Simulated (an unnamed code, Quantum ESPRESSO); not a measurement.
# Work function of Ag(110), 7 layers, part 3 of 6

Wanted: work functions and the surface dipole of Ag(110), 7 layers at several levels, with their cost.

Quantum ESPRESSO 7.5; plane-wave DFT, PBE, GBRV ultrasoft pseudopotentials; cross-check by the unnamed code with PAW datasets.

So far. Step 5 (Macroscopic average): Where the running mean is not flat inside, average.x's window, rounded to the grid, doesn't match the spacings there. Step 6 (Valence density): The density integrates to 133.000 electrons, as the 133 of the input ask.

## Step 7: Projections on atomic orbitals

projwfc.x splits the states by atom and orbital; the spilling says how much the atomic basis misses.

Input file pdos.in:

```
&projwfc
  prefix = 'scf'
  outdir = './out'
  filpdos = 'pdos'
  Emin = -3.332
  Emax = 8.668
  DeltaE = 0.1
  ngauss = 0
  degauss = 0.01
/
```

The run is started by

```console
> OMP_NUM_THREADS=1 mpirun -n 4 projwfc.x -in pdos.in > pdos.out
```

What it wrote:

```text
[banner, memory and clock lines left out]
Program PROJWFC v.7.5 starts

          URL

     ./out/scf.save/

     IMPORTANT: XC functional enforced from input :
     Exchange-correlation= PBE
                           (   1   4   3   4   0   0   0)
     Any further DFT definition will be discarded
     Please, verify this is what you really want

     negative rho (up, down):  3.661E-03 0.000E+00

     Gaussian broadening (read from input): ngauss,degauss=   0    0.010000

     Calling projwave ....
     one sub-group per band group will be used

     linear algebra parallelized on   4 procs

  Problem Sizes
  natomwfc =           91
  nx       =           46
  nbnd     =           80
  nkstot   =           25
  npwx     =         2142
  nkb      =          126

     Atomic states used for projection
     (read from pseudopotential files):

     state #   1: atom   1 (Ag ), wfc  1 (l=0 m= 1)
     state #   2: atom   1 (Ag ), wfc  2 (l=1 m= 1)
     state #   3: atom   1 (Ag ), wfc  2 (l=1 m= 2)
     state #   4: atom   1 (Ag ), wfc  2 (l=1 m= 3)
     state #   5: atom   1 (Ag ), wfc  3 (l=2 m= 1)
     state #   6: atom   1 (Ag ), wfc  3 (l=2 m= 2)
     state #   7: atom   1 (Ag ), wfc  3 (l=2 m= 3)
     state #   8: atom   1 (Ag ), wfc  3 (l=2 m= 4)
     state #   9: atom   1 (Ag ), wfc  3 (l=2 m= 5)
     state #  10: atom   1 (Ag ), wfc  4 (l=0 m= 1)
     state #  11: atom   1 (Ag ), wfc  5 (l=1 m= 1)
     state #  12: atom   1 (Ag ), wfc  5 (l=1 m= 2)
     state #  13: atom   1 (Ag ), wfc  5 (l=1 m= 3)
     state #  14: atom   2 (Ag ), wfc  1 (l=0 m= 1)
     state #  15: atom   2 (Ag ), wfc  2 (l=1 m= 1)
     state #  16: atom   2 (Ag ), wfc  2 (l=1 m= 2)
     state #  17: atom   2 (Ag ), wfc  2 (l=1 m= 3)
     state #  18: atom   2 (Ag ), wfc  3 (l=2 m= 1)
     state #  19: atom   2 (Ag ), wfc  3 (l=2 m= 2)
     state #  20: atom   2 (Ag ), wfc  3 (l=2 m= 3)
     state #  21: atom   2 (Ag ), wfc  3 (l=2 m= 4)
     state #  22: atom   2 (Ag ), wfc  3 (l=2 m= 5)
     state #  23: atom   2 (Ag ), wfc  4 (l=0 m= 1)
     state #  24: atom   2 (Ag ), wfc  5 (l=1 m= 1)
     state #  25: atom   2 (Ag ), wfc  5 (l=1 m= 2)
     state #  26: atom   2 (Ag ), wfc  5 (l=1 m= 3)
     state #  27: atom   3 (Ag ), wfc  1 (l=0 m= 1)
     state #  28: atom   3 (Ag ), wfc  2 (l=1 m= 1)
     state #  29: atom   3 (Ag ), wfc  2 (l=1 m= 2)
     state #  30: atom   3 (Ag ), wfc  2 (l=1 m= 3)
     state #  31: atom   3 (Ag ), wfc  3 (l=2 m= 1)
     state #  32: atom   3 (Ag ), wfc  3 (l=2 m= 2)
     state #  33: atom   3 (Ag ), wfc  3 (l=2 m= 3)
     state #  34: atom   3 (Ag ), wfc  3 (l=2 m= 4)
     state #  35: atom   3 (Ag ), wfc  3 (l=2 m= 5)
     state #  36: atom   3 (Ag ), wfc  4 (l=0 m= 1)
     state #  37: atom   3 (Ag ), wfc  5 (l=1 m= 1)
     state #  38: atom   3 (Ag ), wfc  5 (l=1 m= 2)
     state #  39: atom   3 (Ag ), wfc  5 (l=1 m= 3)
     state #  40: atom   4 (Ag ), wfc  1 (l=0 m= 1)
     state #  41: atom   4 (Ag ), wfc  2 (l=1 m= 1)
     state #  42: atom   4 (Ag ), wfc  2 (l=1 m= 2)
     state #  43: atom   4 (Ag ), wfc  2 (l=1 m= 3)
     state #  44: atom   4 (Ag ), wfc  3 (l=2 m= 1)
     state #  45: atom   4 (Ag ), wfc  3 (l=2 m= 2)
     state #  46: atom   4 (Ag ), wfc  3 (l=2 m= 3)
     state #  47: atom   4 (Ag ), wfc  3 (l=2 m= 4)
     state #  48: atom   4 (Ag ), wfc  3 (l=2 m= 5)
     state #  49: atom   4 (Ag ), wfc  4 (l=0 m= 1)
     state #  50: atom   4 (Ag ), wfc  5 (l=1 m= 1)
     state #  51: atom   4 (Ag ), wfc  5 (l=1 m= 2)
     state #  52: atom   4 (Ag ), wfc  5 (l=1 m= 3)
     state #  53: atom   5 (Ag ), wfc  1 (l=0 m= 1)
     state #  54: atom   5 (Ag ), wfc  2 (l=1 m= 1)
     state #  55: atom   5 (Ag ), wfc  2 (l=1 m= 2)
     state #  56: atom   5 (Ag ), wfc  2 (l=1 m= 3)
     state #  57: atom   5 (Ag ), wfc  3 (l=2 m= 1)
     state #  58: atom   5 (Ag ), wfc  3 (l=2 m= 2)
     state #  59: atom   5 (Ag ), wfc  3 (l=2 m= 3)
     state #  60: atom   5 (Ag ), wfc  3 (l=2 m= 4)
     state #  61: atom   5 (Ag ), wfc  3 (l=2 m= 5)
     state #  62: atom   5 (Ag ), wfc  4 (l=0 m= 1)
     state #  63: atom   5 (Ag ), wfc  5 (l=1 m= 1)
     state #  64: atom   5 (Ag ), wfc  5 (l=1 m= 2)
     state #  65: atom   5 (Ag ), wfc  5 (l=1 m= 3)
     state #  66: atom   6 (Ag ), wfc  1 (l=0 m= 1)
     state #  67: atom   6 (Ag ), wfc  2 (l=1 m= 1)
     state #  68: atom   6 (Ag ), wfc  2 (l=1 m= 2)
     state #  69: atom   6 (Ag ), wfc  2 (l=1 m= 3)
     state #  70: atom   6 (Ag ), wfc  3 (l=2 m= 1)
     state #  71: atom   6 (Ag ), wfc  3 (l=2 m= 2)
     state #  72: atom   6 (Ag ), wfc  3 (l=2 m= 3)
     state #  73: atom   6 (Ag ), wfc  3 (l=2 m= 4)
     state #  74: atom   6 (Ag ), wfc  3 (l=2 m= 5)
     state #  75: atom   6 (Ag ), wfc  4 (l=0 m= 1)
     state #  76: atom   6 (Ag ), wfc  5 (l=1 m= 1)
     state #  77: atom   6 (Ag ), wfc  5 (l=1 m= 2)
     state #  78: atom   6 (Ag ), wfc  5 (l=1 m= 3)
     state #  79: atom   7 (Ag ), wfc  1 (l=0 m= 1)
     state #  80: atom   7 (Ag ), wfc  2 (l=1 m= 1)
     state #  81: atom   7 (Ag ), wfc  2 (l=1 m= 2)
     state #  82: atom   7 (Ag ), wfc  2 (l=1 m= 3)
     state #  83: atom   7 (Ag ), wfc  3 (l=2 m= 1)
     state #  84: atom   7 (Ag ), wfc  3 (l=2 m= 2)
     state #  85: atom   7 (Ag ), wfc  3 (l=2 m= 3)
     state #  86: atom   7 (Ag ), wfc  3 (l=2 m= 4)
     state #  87: atom   7 (Ag ), wfc  3 (l=2 m= 5)
     state #  88: atom   7 (Ag ), wfc  4 (l=0 m= 1)
     state #  89: atom   7 (Ag ), wfc  5 (l=1 m= 1)
     state #  90: atom   7 (Ag ), wfc  5 (l=1 m= 2)
     state #  91: atom   7 (Ag ), wfc  5 (l=1 m= 3)

[... projections of each state ...]
Lowdin Charges:

     Atom #   1: total charge =  18.8942, s =  2.4424,
     Atom #   1: total charge =  18.8942, p =  6.6567, pz=  2.1382, px=  2.2221, py=  2.2963,
     Atom #   1: total charge =  18.8942, d =  9.7951, dz2=  1.9625, dxz=  1.9666, dyz=  1.9699, dx2-y2=  1.9480, dxy=  1.9481,
     Atom #   2: total charge =  19.0785, s =  2.3697,
     Atom #   2: total charge =  19.0785, p =  6.9874, pz=  2.3211, px=  2.3336, py=  2.3327,
     Atom #   2: total charge =  19.0785, d =  9.7214, dz2=  1.9551, dxz=  1.9271, dyz=  1.9549, dx2-y2=  1.9472, dxy=  1.9372,
     Atom #   3: total charge =  19.0059, s =  2.3357,
     Atom #   3: total charge =  19.0059, p =  6.9521, pz=  2.3172, px=  2.3166, py=  2.3183,
     Atom #   3: total charge =  19.0059, d =  9.7181, dz2=  1.9472, dxz=  1.9294, dyz=  1.9560, dx2-y2=  1.9507, dxy=  1.9348,
     Atom #   4: total charge =  19.0054, s =  2.3343,
     Atom #   4: total charge =  19.0054, p =  6.9619, pz=  2.3156, px=  2.3209, py=  2.3254,
     Atom #   4: total charge =  19.0054, d =  9.7093, dz2=  1.9397, dxz=  1.9288, dyz=  1.9550, dx2-y2=  1.9530, dxy=  1.9326,
     Atom #   5: total charge =  19.0059, s =  2.3357,
     Atom #   5: total charge =  19.0059, p =  6.9521, pz=  2.3172, px=  2.3166, py=  2.3183,
     Atom #   5: total charge =  19.0059, d =  9.7181, dz2=  1.9472, dxz=  1.9294, dyz=  1.9560, dx2-y2=  1.9507, dxy=  1.9348,
     Atom #   6: total charge =  19.0785, s =  2.3697,
     Atom #   6: total charge =  19.0785, p =  6.9874, pz=  2.3211, px=  2.3336, py=  2.3327,
     Atom #   6: total charge =  19.0785, d =  9.7214, dz2=  1.9551, dxz=  1.9271, dyz=  1.9549, dx2-y2=  1.9472, dxy=  1.9372,
     Atom #   7: total charge =  18.8942, s =  2.4424,
     Atom #   7: total charge =  18.8942, p =  6.6567, pz=  2.1382, px=  2.2221, py=  2.2963,
     Atom #   7: total charge =  18.8942, d =  9.7951, dz2=  1.9625, dxz=  1.9666, dyz=  1.9699, dx2-y2=  1.9480, dxy=  1.9481,
     Spilling Parameter:   0.0003
```

Read from the output:

| Item | Value |
| --- | --- |
| spilling of the projection | 3.00e-4 |

Projected DOS an atom over height of the atomic layer and energy from the Fermi level. Columns are the atomic layers from the bottom up.

Ten even steps from '_' (0.00 states/eV) to '@' (4.44 states/eV), each cell a mean:
```
..__________..
..__________..
______________
______________
______________
______________
______________
______________
______________
::..::::::..::
@@%%######%%@@
@@**********@@
@@****++****@@
%%####%%####%%
**%%**##**%%**
==**++++++**==
::**######**::
__::--==--::__
______________
______________
______________
______________
```
Columns: height of the atomic layer (Å) from 7.97 to 16.7 (not evenly spaced); rows upwards: energy from the Fermi level (eV) from -8.00 to 1.40.

The atomic orbitals miss 0.0 % of the occupied states; for empty states the projections can miss much more.

## Step 8: SCF with pw.x: open boundaries by the effective screening medium

Open boundaries by another road: assume_isolated = 'esm' with bc1, the slab centred on z = 0.

Input file esm.in:

```
&control
  prefix = 'esm'
  outdir = './out'
  pseudo_dir = './pseudo'
  calculation = 'scf'
  tprnfor = .true.
/
&system
  ibrav = 0
  nat = 7
  ntyp = 1
  ecutwfc = 40
  ecutrho = 200
  occupations = 'smearing'
  smearing = 'mv'
  degauss = 0.02
  assume_isolated = 'esm'
  esm_bc = 'bc1'
/
&electrons
  conv_thr = 1e-07
  mixing_beta = 0.4
  electron_maxstep = 120
  mixing_mode = 'local-TF'
/
ATOMIC_SPECIES
  Ag  107.8682  ag_pbe_v1.4.uspp.F.UPF
CELL_PARAMETERS angstrom
  4.09000000000000 0.00000000000000 0.00000000000000
  0.00000000000000 2.89206673505298 0.00000000000000
  0.00000000000000 0.00000000000000 24.67620020515894
ATOMIC_POSITIONS crystal
  Ag  0.000000000000 0.000000000000 -0.177058280500
  Ag  0.500000000000 0.500000000000 -0.121174038800
  Ag  0.000000000000 0.000000000000 -0.058600325600
  Ag  0.500000000000 0.500000000000 -0.000000000000
  Ag  0.000000000000 0.000000000000 0.058600325600
  Ag  0.500000000000 0.500000000000 0.121174038800
  Ag  0.000000000000 0.000000000000 0.177058280500
K_POINTS automatic
  8 8 1 0 0 0
```

The run is started by

```console
> OMP_NUM_THREADS=1 mpirun -n 4 pw.x -nk 4 -in esm.in > esm.out
```

What it wrote:

```text
[banner, memory and clock lines left out]
Program PWSCF v.7.5 starts
[citation notice left out]

[...]
Message from routine setup:
[...]
bravais-lattice index     =            0
     lattice parameter (alat)  =       7.7290  a.u.
     unit-cell volume          =    1969.7291 (a.u.)^3
     number of atoms/cell      =            7
     number of atomic types    =            1
     number of electrons       =       133.00
     number of Kohn-Sham states=           80
     kinetic-energy cutoff     =      40.0000  Ry
     charge density cutoff     =     200.0000  Ry
     scf convergence threshold =      1.0E-07
     mixing beta               =       0.4000
     number of iterations used =            8  local-TF  mixing
     Exchange-correlation=  SLA  PW   PBX  PBC
                           (   1   4   3   4   0   0   0)

     Effective Screening Medium Method
     Boundary Conditions: Vacuum-Slab-Vacuum
     total charge in unit cell        =   0.0000
     grid points for fit at edges     =        4

[...]
PseudoPot. # 1 for Ag read from file:
     ./pseudo/ag_pbe_v1.4.uspp.F.UPF
     Pseudo is Ultrasoft + core correction, Zval = 19.0
     Generated by new atomic code, or converted to UPF format
     Using radial grid of  887 points,  6 beta functions with:
                l(1) =   0
                l(2) =   0
                l(3) =   1
                l(4) =   1
                l(5) =   2
                l(6) =   2
     Q(r) pseudized with  6 coefficients,  rinner =    1.300   1.300   1.300
                                                       1.300   1.300

     atomic species   valence    mass     pseudopotential
     Ag               19.00   107.86820     Ag( 1.00)

      8 Sym. Ops., with inversion, found

[...]
number of k points=    25  Marzari-Vanderbilt smearing, width (Ry)=  0.0200
[...]
Dense  grid:    94179 G-vectors     FFT dimensions: (  36,  25, 216)

     Smooth grid:    67079 G-vectors     FFT dimensions: (  32,  24, 192)

     Initial potential from superposition of free atoms

     starting charge     129.4997, renormalised to     133.0000

     negative rho (up, down):  4.519E-03 0.000E+00
     Starting wfcs are   91 randomized atomic wfcs

     Self-consistent Calculation

     iteration #  1     ecut=    40.00 Ry     beta= 0.40
     Davidson diagonalization with overlap
     c_bands:  4 eigenvalues not converged
     c_bands:  2 eigenvalues not converged
     c_bands:  4 eigenvalues not converged
     ethr =  1.00E-02,  avg # of iterations = 13.1

     negative rho (up, down):  4.964E-02 0.000E+00

     total energy              =   -2069.34507900 Ry
     estimated scf accuracy    <       8.32329154 Ry

     iteration #  2     ecut=    40.00 Ry     beta= 0.40
[...]
negative rho (up, down):  9.208E-02 0.000E+00

[...]
total energy              =   -2068.54838506 Ry
     estimated scf accuracy    <       2.70332171 Ry

     iteration #  3     ecut=    40.00 Ry     beta= 0.40
[...]
negative rho (up, down):  8.750E-02 0.000E+00

[...]
total energy              =   -2069.08925239 Ry
     estimated scf accuracy    <       0.08108571 Ry

     iteration #  4     ecut=    40.00 Ry     beta= 0.40
[...]
c_bands:  5 eigenvalues not converged
     c_bands:  1 eigenvalues not converged
     c_bands:  2 eigenvalues not converged
     c_bands:  1 eigenvalues not converged
     c_bands:  5 eigenvalues not converged
     c_bands:  5 eigenvalues not converged
[...]
negative rho (up, down):  6.483E-02 0.000E+00

[...]
total energy              =   -2069.20375092 Ry
     estimated scf accuracy    <       0.09761357 Ry

     iteration #  5     ecut=    40.00 Ry     beta= 0.40
[...]
c_bands:  2 eigenvalues not converged
[...]
negative rho (up, down):  5.614E-02 0.000E+00

[...]
total energy              =   -2069.22443485 Ry
     estimated scf accuracy    <       0.16091964 Ry

     iteration #  6     ecut=    40.00 Ry     beta= 0.40
[...]
negative rho (up, down):  5.494E-02 0.000E+00

[...]
total energy              =   -2069.23062455 Ry
     estimated scf accuracy    <       0.02465536 Ry

[...]
iteration # 17     ecut=    40.00 Ry     beta= 0.40
[...]
negative rho (up, down):  3.694E-03 0.000E+00

[...]
total energy              =   -2069.25031769 Ry
     estimated scf accuracy    <       0.00000313 Ry

     iteration # 18     ecut=    40.00 Ry     beta= 0.40
[...]
negative rho (up, down):  3.663E-03 0.000E+00

[...]
total energy              =   -2069.25042664 Ry
     estimated scf accuracy    <       0.00000049 Ry

     iteration # 19     ecut=    40.00 Ry     beta= 0.40
[...]
negative rho (up, down):  3.674E-03 0.000E+00

[...]
total energy              =   -2069.25041803 Ry
     estimated scf accuracy    <       0.00000117 Ry

     iteration # 20     ecut=    40.00 Ry     beta= 0.40
[...]
negative rho (up, down):  3.661E-03 0.000E+00

[...]
End of self-consistent calculation

          k = 0.0000 0.0000 0.0000 (  8489 PWs)   bands (ev):

   -96.1051 -96.0829 -96.0823 -96.0746 -96.0740 -95.7897 -95.7897 -59.6306
   -59.5917 -59.5904 -59.5797 -59.5684 -59.5503 -59.5450 -59.5356 -59.5293
   -59.5263 -59.5162 -59.5104 -59.5056 -59.5021 -59.4952 -59.2599 -59.2599
   -59.2559 -59.2558 -59.2498 -59.2498 -11.4633 -10.5834 -10.3282 -10.1286
   -10.0303  -9.7435  -9.6466  -9.5725  -9.3121  -9.1872  -9.1172  -8.9703
    -8.9208  -8.7905  -8.7501  -8.7498  -8.7007  -8.4949  -8.4370  -8.4093
    -8.3816  -8.2115  -8.1615  -8.1161  -7.9543  -7.9065  -7.8137  -7.7511
    -7.7463  -7.6863  -7.6244  -7.4075  -7.2760  -7.2012  -7.1432  -7.0278
    -6.9567  -6.9171  -5.5600  -3.8215  -1.8511  -1.8269  -0.9051  -0.2841
    -0.0626  -0.0105   1.6886   1.7067   1.9536   2.6928   3.1498   3.9040

          k = 0.0000 0.1768 0.0000 (  8475 PWs)   bands (ev):

   -96.1039 -96.0818 -96.0813 -96.0743 -96.0735 -95.7889 -95.7889 -59.6250
   -59.5929 -59.5865 -59.5826 -59.5666 -59.5545 -59.5497 -59.5380 -59.5363
   -59.5300 -59.5243 -59.5159 -59.5089 -59.5076 -59.5075 -59.2619 -59.2619
   -59.2587 -59.2586 -59.2558 -59.2557 -11.1503 -10.3229 -10.1360 -10.0042
    -9.8297  -9.6017  -9.4972  -9.4758  -9.3954  -9.3276  -9.0618  -9.0502
    -9.0294  -8.9071  -8.8902  -8.7310  -8.6762  -8.6708  -8.5640  -8.4207
    -8.3126  -8.1969  -8.0379  -7.9708  -7.8808  -7.8771  -7.8558  -7.7521
    -7.7155  -7.5804  -7.5773  -7.4815  -7.3288  -7.3193  -7.2095  -7.0503
    -6.9217  -6.8903  -5.3209  -3.4994  -1.5372  -1.1257  -0.6208   0.2291
     0.2401   0.2916   2.0034   2.0872   2.2386   2.7551   3.2396   4.0425

[...]
the Fermi energy is    -4.1533 ev

!    total energy              =   -2069.25044849 Ry
     estimated scf accuracy    <       0.00000009 Ry
     smearing contrib. (-TS)   =       0.00059713 Ry
     internal energy E=F+TS    =   -2069.25104562 Ry

     The total energy is F=E-TS. E is the sum of the following terms:
     one-electron contribution =   32970.52982354 Ry
     hartree contribution      =  -16521.52245180 Ry
     xc contribution           =    -202.75360321 Ry
     ewald contribution        =  -18315.50481415 Ry

     convergence has been achieved in  20 iterations

     negative rho (up, down):  3.661E-03 0.000E+00

     Forces acting on atoms (cartesian axes, Ry/au):

     atom    1 type  1   force =     0.00000000    0.00000000   -0.00027710
     atom    2 type  1   force =     0.00000000    0.00000000    0.00018847
     atom    3 type  1   force =     0.00000000    0.00000000   -0.00561875
     atom    4 type  1   force =     0.00000000    0.00000000    0.00000000
     atom    5 type  1   force =     0.00000000    0.00000000    0.00561875
     atom    6 type  1   force =     0.00000000    0.00000000   -0.00018847
     atom    7 type  1   force =     0.00000000    0.00000000    0.00027710

     Total force =     0.007960     Total SCF correction =     0.000441

[...]
```

Read from the output:

- Fermi energy: -4.153 eV
- vacuum line at the lower end of the cell, over the Fermi level: 4.153 eV
- vacuum line at the upper end of the cell, over the Fermi level: 4.153 eV

The potential energy, planar mean oscillates, so the rows of the table below give means over windows of 1.48 Å about each position, cut where the curve ends. Its maxima inside the range that stand out by 2 % of the span (Å: eV): -3.7: -5.65, -2.2: -3.73, -0.7: -4.87, 0.7: -4.87, 2.2: -3.73, 3.7: -5.65. Its minima: -4.3: -12.7, -3.0: -13.1, -1.5: -12.9, 0.0: -13.1, 1.5: -12.9, 3.0: -13.1, 4.3: -12.7.

Electrostatic potential energy of an electron; zero at the Fermi level. Potential energy, planar mean against z; means over each step:

z (Å), potential energy, planar mean (eV) and a bar from the least value:
```
   -11.60        4.2 ##############################
   -10.12        4.2 ##############################
    -8.64        4.2 ##############################
    -7.16        4.1 ##############################
    -5.68        2.4 ##########################
    -4.20       -8.5 #
    -2.72       -8.4 #
    -1.24       -8.7 #
     0.24       -8.8 #
     1.72       -8.3 ##
     3.20       -9.0 
     4.68       -6.4 ######
     6.16        3.7 #############################
     7.64        4.1 ##############################
     9.12        4.2 ##############################
    10.60        4.2 ##############################
    12.08        4.2 ##############################
```

The vacuum levels are read from the outermost 0.7 Å of the cell on either side.

The run needed 20 iterations to bring the estimated error under 1e-07 Ry; the largest force on any atom, held or free, is 0.14 eV/Å.

The upper level is 4.153 eV against 4.154 eV from the periodic run.

(Continued in part 4 of 6.)

[Logs are printed without paths, hosts, clocks, repeated set-up lines and the standing remarks that a program may print on its own settings, such as how far it seeks lower states.]

[Hosts, paths, dates, database ids (printed as entryN), source tags and the programs' standing remarks are cut or masked in the printed files.]

[Maps of the electrostatic potential energy from the unnamed code leave out the sawtooth potential of an applied field or a dipole correction, so their vacuum need not be flat; planar profiles and work functions include it.]
